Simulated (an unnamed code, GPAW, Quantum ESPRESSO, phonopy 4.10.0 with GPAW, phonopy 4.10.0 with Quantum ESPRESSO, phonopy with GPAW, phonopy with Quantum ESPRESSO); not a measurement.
## SiCl3 (Pm-3m): converging finite-displacement phonons

Which setting is enough for the force constants of SiCl3 (Pm-3m)?

Calculated with Quantum ESPRESSO 7.5; DFT LDA, scalar-relativistic, plane waves, JTH PAW pseudopotentials (first level).

The structure was built from a prototype and need not be the compound's stable phase.

## 1. The structure

The structure is cubic, space group Pm-3m (No. 221). The conventional cell has a = 4.784 Å, b = 4.784 Å, c = 4.784 Å, α = 90.00°, β = 90.00°, γ = 90.00°. Si has 6 Cl at 2.39 Å nearest. Cl has 2 Si at 2.39 Å nearest. Farther neighbours and most contacts between anions are not listed.

Structure file:

```cif
data_structure
_symmetry_space_group_name_H-M 'Pm-3m'
_symmetry_Int_Tables_number 221
_cell_length_a 4.7840
_cell_length_b 4.7840
_cell_length_c 4.7840
_cell_angle_alpha 90.000
_cell_angle_beta 90.000
_cell_angle_gamma 90.000
_cell_volume 109.49
loop_
_atom_site_label
_atom_site_type_symbol
_atom_site_symmetry_multiplicity
_atom_site_Wyckoff_symbol
_atom_site_fract_x
_atom_site_fract_y
_atom_site_fract_z
_atom_site_occupancy
Si1 Si 1 a 0.00000 0.00000 0.00000 1
Cl1 Cl 3 d 0.50000 0.00000 0.00000 1
```

## 2. A first look

A cheap run with smearing and empty bands tells whether the crystal has a gap, which sets the smearing width and the k meshes later on.

This step: DFT LDA, scalar-relativistic, plane waves, PAW; PAW set soft_1 (unnamed code).

Contents of input.yaml:

```yaml
crystal:
  lattice:
    - [4.78398, 0.0, 0.0]
    - [0.0, 4.78398, 0.0]
    - [0.0, 0.0, 4.78398]
  atoms:
    - { symbol: Si, position: [0.0, 0.0, 0.0] }
    - { symbol: Cl, position: [0.5, 0.0, 0.0] }
    - { symbol: Cl, position: [0.0, 0.0, 0.5] }
    - { symbol: Cl, position: [0.0, 0.5, 0.0] }
kpoints:
  mp_grid: { grid: [4, 4, 4] }
hamiltonian:
  xc: lda
  pseudopotentials: { kind: paw, paw: { folder: soft_1 }, xc_functional: pbe }
scf:
  occupations: { method: gaussian, width: 0.1 }
output:
  forces: true
  stress: true
  eigenvalues: true
```

Started as:

```sh
$ dft run input.yaml --threads 4 --pin off --max-ram 9216MiB --backend cpu --events-out ev --progress --plain --runs-dir out
```

Numbers of over 12 decimals in the logs are rounded to 6 here.

Output:

```text
Engine: dft, aarch64-unknown-linux-gnu
Pseudopotentials: kind: paw
Pseudopotential: Si, paw, valence charge 4, recommended cutoff 420 eV (normal), soft_1/Si.paw
Pseudopotential: Cl, paw, valence charge 7, recommended cutoff 420 eV (normal), soft_1/Cl.paw
Functional definition: SPW92
  exchange = slater_x
  correlation = pw_c
Crystal: 4 atoms, lattice volume = 109.488 Å³
Basis set: ecut = 420 eV, 2103 PW (Γ)
Bands: 17, of which v1, the nominal top of the filled ones, is band 13 counted from 1 (12 counted from 0)
Symmetry: 48 space group operations
Space group: Pm-3m (ITA 221), of the structure as read, at distance tolerance 4.8e-5 Å
k-points: 10 of 64
Non-local potential: Si, projectors of the file, l = 0: 2, l = 1: 2, l = 2: 1
Non-local potential: Cl, projectors of the file, l = 0: 2, l = 1: 2, l = 2: 1
PAW form: soft (Blöchl's): semilocal exchange-correlation on the pseudo side does not see the compensation charge
[...]
E_smearing   = -0.006626  (= −TS)
  E_closure    = 0.000000  (closes the sum)
  Σ components = -3743.401044   (vs F -3743.401044, Δ=0.00e0)
--- Forces (eV/Å), atoms counted from 1 ---
  atom   1  Si    -0.00000000     0.00000000     0.00000000
  atom   2  Cl     0.00000000    -0.00000000    -0.00000000
  atom   3  Cl     0.00000000    -0.00000000    -0.00000000
  atom   4  Cl     0.00000000     0.00000000     0.00000000
  max |Σ_I F_I| component: 4.67e-30 eV/Å
--- Stress (GPa, compression-positive) ---
       -4.237159       0.000000       0.000000
        0.000000      -4.237159       0.000000
        0.000000      -0.000000      -4.237159
  P = ⅓ Tr σ = -4.2372 GPa (-42.372 kbar)
--- Band table (eV; the first three rows and the last of 10) ---
  k-point 0: bands = [... 9 lower, -0.3205, -0.2530, -0.2530, -0.2530, 6.7179, 7.6975, 7.6975, 7.6975]
  k-point 1: bands = [... 9 lower, -0.4237, -0.2739, -0.2739, 0.0729, 7.0656, 7.4453, 7.8095, 8.3543]
  k-point 2: bands = [... 9 lower, -0.5225, -0.2669, -0.2669, 1.3719, 4.6907, 7.9339, 8.7983, 8.9501]
  k-point 9: bands = [... 9 lower, 0.5678, 0.5678, 0.5678, 3.4121, 3.4121, 3.4121, 5.3210, 7.5937]
[key lines of the parts left out:]
SCF converged after 7 iterations
Free energy (F): -3743.401044 eV
Fermi energy:    1.784778 eV
```

Wall time 0.39 s (4 threads of Arm Neoverse V2, shared host); peak memory 0.29 GiB.

Numbers from this step:

```
pressure          : -4.237 GPa
volume per atom   : 27.37 Å³
gap on the k-mesh : 0 eV
```

No gap opens on this mesh, so smearing is kept; the start stands at -4.2 GPa.

## 3. Relaxing the cell, Quantum ESPRESSO LDA

A level has its own equilibrium cell, which is sought here; levels that aren't relaxed below take the first one's cell. Plane waves with JTH PAW potentials: the basis doesn't move with the atoms and converges with the cutoff.

This step: DFT LDA, scalar-relativistic, plane waves, JTH PAW pseudopotentials (Quantum ESPRESSO 7.5).

Contents of relax.py:

```python
import os
import numpy as np
from ase.io import read, write
from ase.calculators.espresso import Espresso, EspressoProfile
from ase.constraints import FixSymmetry
from ase.optimize import BFGS
from ase.filters import FrechetCellFilter

def calculator(label):
    return Espresso(profile=EspressoProfile(command='mpirun -n 4 pw.x -nk 4', pseudo_dir=os.path.abspath('pseudo')), directory=label,
                    pseudopotentials={'Si': 'Si.upf', 'Cl': 'Cl.upf'}, kpts=(10, 10, 10),
                    input_data=dict(ecutwfc=54.0, ecutrho=270.0, occupations='smearing', smearing='fd', degauss=0.00735, conv_thr=1e-10,
                                    mixing_beta=0.7, electron_maxstep=200, tprnfor=True, tstress=True, disk_io='none'))

atoms = read('POSCAR')
atoms.set_constraint(FixSymmetry(atoms, symprec=1e-3))
atoms.calc = calculator('relax')
opt = BFGS(FrechetCellFilter(atoms), trajectory='relax.traj')
if not opt.run(fmax=0.002, steps=80):
    raise RuntimeError('relaxation not converged')
print('cell', atoms.cell.cellpar().round(4), 'volume per atom', round(atoms.get_volume() / len(atoms), 4))
```

Contents of POSCAR:

```
Si Cl
 1.0000000000000000
     4.7839799999999997    0.0000000000000000    0.0000000000000000
     0.0000000000000000    4.7839799999999997    0.0000000000000000
     0.0000000000000000    0.0000000000000000    4.7839799999999997
 Si  Cl 
   1   3
Direct
  0.0000000000000000  0.0000000000000000  0.0000000000000000
  0.5000000000000000  0.0000000000000000  0.0000000000000000
  0.0000000000000000  0.0000000000000000  0.5000000000000000
  0.0000000000000000  0.5000000000000000  0.0000000000000000
```

Started as:

```sh
$ python relax.py
```

Output:

```text
[clock times left out]
Step          Energy          fmax
BFGS:    0    -3738.300968        0.706332
BFGS:    1    -3738.321618        0.659403
BFGS:    2    -3738.447063        0.098272
BFGS:    3    -3738.449506        0.010482
BFGS:    4    -3738.449531        0.000136
cell [ 4.6249  4.6249  4.6249 90.     90.     90.    ] volume per atom 24.7316
```

The steps of the relaxation:

```csv
step,energy less that of the first step (eV),volume (Å³)
1,0.0000,109.49
2,-0.0206,108.66
3,-0.1461,97.70
4,-0.1485,99.06
5,-0.1486,98.93
```

```
conventional cell, symmetrised  before  after  change
                         a (Å)   4.784  4.625  -3.3 %
                         b (Å)   4.784  4.625  -3.3 %
                         c (Å)   4.784  4.625  -3.3 %
              volume (Å³/atom)   27.37  24.73  -9.6 %
```

Final coordinates:

```xyz
4
Lattice="4.6249 0.0000 0.0000 0.0000 4.6249 0.0000 0.0000 0.0000 4.6249" Properties=species:S:1:pos:R:3 pbc="T T T"
Si    0.0000    0.0000    0.0000
Cl    2.3125    0.0000    0.0000
Cl    0.0000    0.0000    2.3125
Cl    0.0000    2.3125    0.0000
```

Worked out from the results:

```
volume per atom : 24.73 Å³
```

The cutoff is raised for this step, since the stress converges more slowly than the forces and a low one would shrink the cell.

## 4. Displaced cells, Quantum ESPRESSO LDA (own cell)

At the zone centre all cells move alike, so single atoms of the unit cell are moved, by 0.02 Å along the few directions that symmetry leaves unlike. A plane-wave run of another program serves as the yardstick of the series.

Contents of forces.py:

```python
import os
import numpy as np
from ase.io import read, write
from ase.calculators.espresso import Espresso, EspressoProfile
from glob import glob

def calculator(label):
    return Espresso(profile=EspressoProfile(command='mpirun -n 4 pw.x -nk 4', pseudo_dir=os.path.abspath('pseudo')), directory=label,
                    pseudopotentials={'Si': 'Si.upf', 'Cl': 'Cl.upf'}, kpts=(10, 10, 10),
                    input_data=dict(ecutwfc=40.0, ecutrho=200.0, occupations='smearing', smearing='fd', degauss=0.00735, conv_thr=1e-10,
                                    mixing_beta=0.7, electron_maxstep=200, tprnfor=True, tstress=False, disk_io='none'))

forces = []
for name in sorted(glob('POSCAR-*')):
    atoms = read(name, format='vasp')
    atoms.calc = calculator(name.replace('POSCAR', 'disp'))
    forces.append(atoms.get_forces())
    print(name, 'energy', round(atoms.get_potential_energy(), 6), 'eV  largest force', round(float(abs(forces[-1]).max()), 5), 'eV/A', flush=True)
np.save('forces.npy', np.array(forces))
```

Contents of POSCAR:

```
Si Cl
 1.0000000000000000
     4.6249203999999988    0.0000000000000000    0.0000000000000000
     0.0000000000000000    4.6249203999999988    0.0000000000000000
     0.0000000000000000    0.0000000000000000    4.6249203999999988
 Si  Cl 
   1   3
Direct
  0.0000000000000000  0.0000000000000000  0.0000000000000000
  0.5000000000000000  0.0000000000000000  0.0000000000000000
  0.0000000000000000  0.0000000000000000  0.5000000000000000
  0.0000000000000000  0.5000000000000000  0.0000000000000000
```

Contents of displace.py:

```python
import phonopy
from phonopy.interface.calculator import read_crystal_structure, write_supercells_with_displacements

cell, info = read_crystal_structure('POSCAR', interface_mode='vasp')
ph = phonopy.Phonopy(cell, supercell_matrix=[1, 1, 1], primitive_matrix='P')
ph.generate_displacements(distance=0.02)
write_supercells_with_displacements('vasp', ph.supercell, ph.supercells_with_displacements)
ph.save('phonopy_disp.yaml')
print(len(ph.supercells_with_displacements), 'displaced supercells of', len(ph.supercell), 'atoms')
```

Started as:

```sh
$ python displace.py
$ python forces.py
```

Output:

```text
POSCAR-001 energy -3738.441173 eV  largest force 0.07901 eV/A
POSCAR-002 energy -3738.439956 eV  largest force 0.0423 eV/A
```

The largest force components lie between 0.042 and 0.079 eV/Å. The forces are taken at 40 Ry, well under the cutoff of the relaxation, so they carry a larger basis error.

## 5. From forces to phonons, Quantum ESPRESSO LDA (own cell)

Forces over shifts give the constants, symmetry fills in the rest, and the drift of the forces is removed so that the acoustic modes vanish at Γ.

Contents of phonons.py:

```python
import numpy as np
import phonopy

ph = phonopy.load('phonopy_disp.yaml', produce_fc=False, is_nac=False)
f = np.load('forces.npy')
ph.forces = f - f.mean(axis=1, keepdims=True)
ph.produce_force_constants()
ph.symmetrize_force_constants()
ph.run_qpoints([[0, 0, 0]])
print('THz', np.round(ph.qpoints.frequencies[0], 3))
ph.set_irreps([0, 0, 0], degeneracy_tolerance=0.05)
ph.show_irreps()
```

Started as:

```sh
$ python phonons.py
```

Output:

```text
THz [-6.629 -6.629 -6.629  0.     0.     0.     2.738  2.738  2.738  6.332
  6.332  6.332]

-------------------------------
  Irreducible representations
-------------------------------
q-point: [0. 0. 0.]
Point group: m-3m
Point group at q-point: m-3m

Original rotation matrices:

     1         2         3         4         5         6
 --------  --------  --------  --------  --------  --------
  1  0  0  -1  0  0   0 -1  0   0  1  0  -1  0  0   1  0  0
  0  1  0   0 -1  0   1  0  0  -1  0  0   0 -1  0   0  1  0
  0  0  1   0  0 -1   0  0  1   0  0 -1   0  0  1   0  0 -1

     7         8         9        10        11        12
 --------  --------  --------  --------  --------  --------
  0  1  0   0 -1  0   1  0  0  -1  0  0   0 -1  0   0  1  0
 -1  0  0   1  0  0   0 -1  0   0  1  0  -1  0  0   1  0  0
  0  0  1   0  0 -1   0  0 -1   0  0  1   0  0 -1   0  0  1

    13        14        15        16        17        18
 --------  --------  --------  --------  --------  --------
 -1  0  0   1  0  0   0  1  0   0 -1  0   0  0  1   0  0 -1
  0  1  0   0 -1  0   1  0  0  -1  0  0   1  0  0  -1  0  0
  0  0 -1   0  0  1   0  0 -1   0  0  1   0  1  0   0 -1  0

    19        20        21        22        23        24
 --------  --------  --------  --------  --------  --------
  0  0  1   0  0 -1   0  0  1   0  0 -1   0  0  1   0  0 -1
  0 -1  0   0  1  0  -1  0  0   1  0  0   0  1  0   0 -1  0
  1  0  0  -1  0  0   0 -1  0   0  1  0  -1  0  0   1  0  0

    25        26        27        28        29        30
 --------  --------  --------  --------  --------  --------
  0  0 -1   0  0  1   0  0 -1   0  0  1   0  0 -1   0  0  1
  1  0  0  -1  0  0   0 -1  0   0  1  0  -1  0  0   1  0  0
  0 -1  0   0  1  0  -1  0  0   1  0  0   0  1  0   0 -1  0

    31        32        33        34        35        36
 --------  --------  --------  --------  --------  --------
  0  0 -1   0  0  1   0  1  0   0 -1  0   1  0  0  -1  0  0
[...]
37        38        39        40        41        42
 --------  --------  --------  --------  --------  --------
[...]
43        44        45        46        47        48
 --------  --------  --------  --------  --------  --------
[...]
Transformation matrix:

 1.000  0.000  0.000
 0.000  1.000  0.000
 0.000  0.000  1.000

Rotation matrices after transformation matrix:

     E         i        C4        S4       C4^2       sgh
 --------  --------  --------  --------  --------  --------
[...]
C4        S4       C4^2       sgh       C2        sgd
 --------  --------  --------  --------  --------  --------
[...]
C4^2       sgh       C2        sgd       C3        S6
 --------  --------  --------  --------  --------  --------
[...]
C2        sgd       C3        S6        C4        S4
 --------  --------  --------  --------  --------  --------
[...]
C3        S6        C2        sgd       C3        S6
 --------  --------  --------  --------  --------  --------
[...]
C4        S4        C3        S6        C4        S4
 --------  --------  --------  --------  --------  --------
[...]
0  1  0   0 -1  0   0  0  1   0  0 -1   0  0  1   0  0 -1
  1  0  0  -1  0  0   1  0  0  -1  0  0   0 -1  0   0  1  0

    C3        S6        C2        sgd       C3        S6
 --------  --------  --------  --------  --------  --------
  0 -1  0   0  1  0  -1  0  0   1  0  0   0 -1  0   0  1  0
  0  0  1   0  0 -1   0  0  1   0  0 -1   0  0 -1   0  0  1
 -1  0  0   1  0  0   0  1  0   0 -1  0   1  0  0  -1  0  0

    C2        sgd       C3        S6        C4        S4
 --------  --------  --------  --------  --------  --------
 -1  0  0   1  0  0   0  1  0   0 -1  0   1  0  0  -1  0  0
  0  0 -1   0  0  1   0  0 -1   0  0  1   0  0 -1   0  0  1
  0 -1  0   0  1  0  -1  0  0   1  0  0   0  1  0   0 -1  0

Character table:

  1 (  -6.629): T1u
    ( 3,   0.0) ( 3, 180.0) ( 1,   0.0) ( 1, 180.0) ( 1, 180.0) ( 1,   0.0)
    ( 1,   0.0) ( 1, 180.0) ( 1, 180.0) ( 1,   0.0) ( 1, 180.0) ( 1,   0.0)
    ( 1, 180.0) ( 1,   0.0) ( 1, 180.0) ( 1,   0.0) ( 0,   0.0) ( 0,   0.0)
    ( 1, 180.0) ( 1,   0.0) ( 0,   0.0) ( 0,   0.0) ( 1,   0.0) ( 1, 180.0)
    ( 0,   0.0) ( 0,   0.0) ( 1, 180.0) ( 1,   0.0) ( 0,   0.0) ( 0,   0.0)
    ( 1,   0.0) ( 1, 180.0) ( 0,   0.0) ( 0,   0.0) ( 1,   0.0) ( 1, 180.0)
    ( 0,   0.0) ( 0,   0.0) ( 1, 180.0) ( 1,   0.0) ( 0,   0.0) ( 0,   0.0)
    ( 1, 180.0) ( 1,   0.0) ( 0,   0.0) ( 0,   0.0) ( 1,   0.0) ( 1, 180.0)

  4 (  -0.000): T1u
    ( 3,   0.0) ( 3, 180.0) ( 1,   0.0) ( 1, 180.0) ( 1, 180.0) ( 1,   0.0)
    ( 1,   0.0) ( 1, 180.0) ( 1, 180.0) ( 1,   0.0) ( 1, 180.0) ( 1,   0.0)
    ( 1, 180.0) ( 1,   0.0) ( 1, 180.0) ( 1,   0.0) ( 0,   0.0) ( 0,   0.0)
    ( 1, 180.0) ( 1,   0.0) ( 0,   0.0) ( 0,   0.0) ( 1,   0.0) ( 1, 180.0)
    ( 0,   0.0) ( 0,   0.0) ( 1, 180.0) ( 1,   0.0) ( 0,   0.0) ( 0,   0.0)
    ( 1,   0.0) ( 1, 180.0) ( 0,   0.0) ( 0,   0.0) ( 1,   0.0) ( 1, 180.0)
    ( 0,   0.0) ( 0,   0.0) ( 1, 180.0) ( 1,   0.0) ( 0,   0.0) ( 0,   0.0)
    ( 1, 180.0) ( 1,   0.0) ( 0,   0.0) ( 0,   0.0) ( 1,   0.0) ( 1, 180.0)

  7 (   2.738): T2u
[...]
10 (   6.332): T1u
    ( 3,   0.0) ( 3, 180.0) ( 1,   0.0) ( 1, 180.0) ( 1, 180.0) ( 1,   0.0)
    ( 1,   0.0) ( 1, 180.0) ( 1, 180.0) ( 1,   0.0) ( 1, 180.0) ( 1,   0.0)
    ( 1, 180.0) ( 1,   0.0) ( 1, 180.0) ( 1,   0.0) ( 0,   0.0) ( 0,   0.0)
    ( 1, 180.0) ( 1,   0.0) ( 0,   0.0) ( 0,   0.0) ( 1,   0.0) ( 1, 180.0)
    ( 0,   0.0) ( 0,   0.0) ( 1, 180.0) ( 1,   0.0) ( 0,   0.0) ( 0,   0.0)
    ( 1,   0.0) ( 1, 180.0) ( 0,   0.0) ( 0,   0.0) ( 1,   0.0) ( 1, 180.0)
    ( 0,   0.0) ( 0,   0.0) ( 1, 180.0) ( 1,   0.0) ( 0,   0.0) ( 0,   0.0)
    ( 1, 180.0) ( 1,   0.0) ( 0,   0.0) ( 0,   0.0) ( 1,   0.0) ( 1, 180.0)
```

Numbers from this step:

```
highest optical zone-centre mode (no LO-TO term) : 211.2 cm⁻¹
lowest optical zone-centre mode                  : -221.1 cm⁻¹
```

No LO-TO term; unit eigenvectors of the mass-weighted matrix. The modes at Γ (shares of kinetic energy by element, %) (negative means imaginary):

```csv
mode,frequency (cm⁻¹),symmetry,Si %,Cl %
1,-221.1,T1u,79,21
2,-221.1,T1u,79,21
3,-221.1,T1u,79,21
4,0.0,T1u,21,79
5,0.0,T1u,21,79
6,0.0,T1u,21,79
7,91.3,T2u,0,100
8,91.3,T2u,0,100
9,91.3,T2u,0,100
10,211.2,T1u,0,100
11,211.2,T1u,0,100
12,211.2,T1u,0,100
```

Displacements in mode 3 (-221.1 cm⁻¹), the largest set to 1:
```
Si1  0.00 -0.07  1.00
Cl2  0.00  0.02 -0.23
Cl3  0.00  0.02 -0.33
Cl4  0.00  0.02 -0.23
```

Displacements in mode 11 (211.2 cm⁻¹), the largest set to 1:
```
Si1  0.00  0.03  0.09
Cl2  0.02 -0.18 -0.54
Cl3 -0.01 -0.18  1.00
Cl4 -0.01  0.34 -0.54
```

The lowest optical mode at Γ is imaginary, 221i cm⁻¹.

## 6. Displaced cells, cutoff 800 eV

The cutoff sets the plane-wave basis or, with atomic orbitals, the real-space grid on which the energy ripples as atoms move; second derivatives magnify both errors, so it is scanned. Plane waves don't move with the atoms and converge with the cutoff; the PAW setups add fixed atomic parts.

This step: DFT LDA, scalar-relativistic, plane waves, GPAW PAW setups (GPAW 26.7.0).

Contents of forces.py:

```python
import os
import numpy as np
from ase.io import read, write
from gpaw import GPAW, PW, FermiDirac
from glob import glob
from ase.parallel import parprint, world

def calculator(label):
    return GPAW(mode=PW(800), xc='LDA', kpts={'size': (10, 10, 10), 'gamma': True}, occupations=FermiDirac(0.1),
                convergence={'forces': 1e-4, 'density': 1e-7}, maxiter=200, txt=label + '.txt')

forces = []
for name in sorted(glob('POSCAR-*')):
    atoms = read(name, format='vasp')
    atoms.calc = calculator(name.replace('POSCAR', 'disp'))
    forces.append(atoms.get_forces())
    parprint(name, 'energy', round(atoms.get_potential_energy(), 6), 'eV  largest force', round(float(abs(forces[-1]).max()), 5), 'eV/A', flush=True)
if world.rank == 0:
    np.save('forces.npy', np.array(forces))
```

POSCAR is that of step 4.

displace.py is that of step 4.

Started as:

```sh
$ python displace.py
$ mpirun -n 4 gpaw python forces.py
```

Output:

```text
POSCAR-001 energy -15.384968 eV  largest force 0.07478 eV/A
POSCAR-002 energy -15.383756 eV  largest force 0.04721 eV/A
```

The largest force components lie between 0.047 and 0.075 eV/Å.

## 7. Force constants by phonopy, cutoff 800 eV

phonons.py is that of step 5.

Started as:

```sh
$ python phonons.py
```

Output:

```text
THz [-6.429 -6.429 -6.429 -0.    -0.     0.     2.704  2.704  2.704  6.44
  6.44   6.44 ]

-------------------------------
  Irreducible representations
-------------------------------
q-point: [0. 0. 0.]
Point group: m-3m
Point group at q-point: m-3m

Original rotation matrices:

     1         2         3         4         5         6
 --------  --------  --------  --------  --------  --------
  1  0  0  -1  0  0   0 -1  0   0  1  0  -1  0  0   1  0  0
  0  1  0   0 -1  0   1  0  0  -1  0  0   0 -1  0   0  1  0
  0  0  1   0  0 -1   0  0  1   0  0 -1   0  0  1   0  0 -1

     7         8         9        10        11        12
 --------  --------  --------  --------  --------  --------
[...]
13        14        15        16        17        18
 --------  --------  --------  --------  --------  --------
[...]
37        38        39        40        41        42
[...]
43        44        45        46        47        48
[...]
Transformation matrix:

 1.000  0.000  0.000
 0.000  1.000  0.000
 0.000  0.000  1.000

[...]
C4^2       sgh       C2        sgd       C3        S6
[...]
C2        sgd       C3        S6        C4        S4
[...]
C3        S6        C2        sgd       C3        S6
[...]
C4        S4        C3        S6        C4        S4
[...]
C3        S6        C2        sgd       C3        S6
 --------  --------  --------  --------  --------  --------
[...]
C2        sgd       C3        S6        C4        S4
 --------  --------  --------  --------  --------  --------
[...]
0  0 -1   0  0  1   0  0 -1   0  0  1   0  0 -1   0  0  1
  0 -1  0   0  1  0  -1  0  0   1  0  0   0  1  0   0 -1  0

Character table:

  1 (  -6.429): T1u
    ( 3,   0.0) ( 3, 180.0) ( 1,   0.0) ( 1, 180.0) ( 1, 180.0) ( 1,   0.0)
    ( 1,   0.0) ( 1, 180.0) ( 1, 180.0) ( 1,   0.0) ( 1, 180.0) ( 1,   0.0)
    ( 1, 180.0) ( 1,   0.0) ( 1, 180.0) ( 1,   0.0) ( 0,   0.0) ( 0,   0.0)
[...]
4 (  -0.000): T1u
[...]
7 (   2.704): T2u
[...]
10 (   6.440): T1u
[...]
( 0,   0.0) ( 0,   0.0) ( 1, 180.0) ( 1,   0.0) ( 0,   0.0) ( 0,   0.0)
    ( 1, 180.0) ( 1,   0.0) ( 0,   0.0) ( 0,   0.0) ( 1,   0.0) ( 1, 180.0)
```

The highest optical mode goes from 211 cm⁻¹ in the first run to 215 cm⁻¹ in the same cell.

[end of part 1 of 3]

[Host names and launcher messages were left out of these logs when they were recorded.]

[Logs are printed without paths, hosts, clocks, repeated set-up lines and the standing remarks that a program may print on its own settings, such as how far it seeks lower states.]

[Hosts, paths, dates, database ids (printed as entryN), source tags and the programs' standing remarks are cut or masked in the printed files.]
